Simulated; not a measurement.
```cif
data_cf
_symmetry_space_group_name_H-M 'P 1'
_symmetry_Int_Tables_number 1
_cell_length_a 2.5981
_cell_length_b 2.5981
_cell_length_c 21.2351
_cell_angle_alpha 90.000
_cell_angle_beta 90.000
_cell_angle_gamma 120.000
_cell_volume 124.13
loop_
_atom_site_label
_atom_site_type_symbol
_atom_site_fract_x
_atom_site_fract_y
_atom_site_fract_z
_atom_site_occupancy
F1 F 0.66667 0.33333 0.42383 1
C2 C 0.66667 0.33333 0.48841 1
C3 C 0.33333 0.66667 0.51159 1
F4 F 0.33333 0.66667 0.57617 1
_calc_subject 'F-CC-F chair monolayer in a perpendicular field'
_calc_method 'plane-wave DFT, PBE-D3(BJ), built-in PAW (and 1 further level or step)'
_calc_program 'unnamed code'
_calc_settings_of_one_run 'cutoff 420 eV, 24×24×1 k-mesh, smearing width 0.02585 eV, 1 layers, stack F-CC-F chair monolayer, PAW set soft 2'
_calc_cost '4 runs, 2.7 min in all on 2 threads of Intel Xeon at 2.50GHz (Skylake/Cascade Lake), shared host (the runs of this entry)'
_calc_notes 'The program’s warnings: xc potential rough in thin density. Semilocal functionals give gaps that are too small, and excitons are not included.'
_calc_gap_without_field '3.20 eV'
_calc_ionisation_energy_upper_face '7.69 eV'
_calc_electron_affinity_upper_face '4.49 eV'
_calc_equivalent_conductor_thickness_atoms_held '3.45 Å'
```

[Logs are printed without paths, hosts, clocks, repeated set-up lines and the standing remarks that a program may print on its own settings, such as how far it seeks lower states.]

[Hosts, paths, dates, database ids (printed as entryN), source tags and the programs' standing remarks are cut or masked in the printed files.]

[Maps of the electrostatic potential energy from the program leave out the sawtooth potential of an applied field or a dipole correction, so their vacuum need not be flat; planar profiles and work functions include it.]
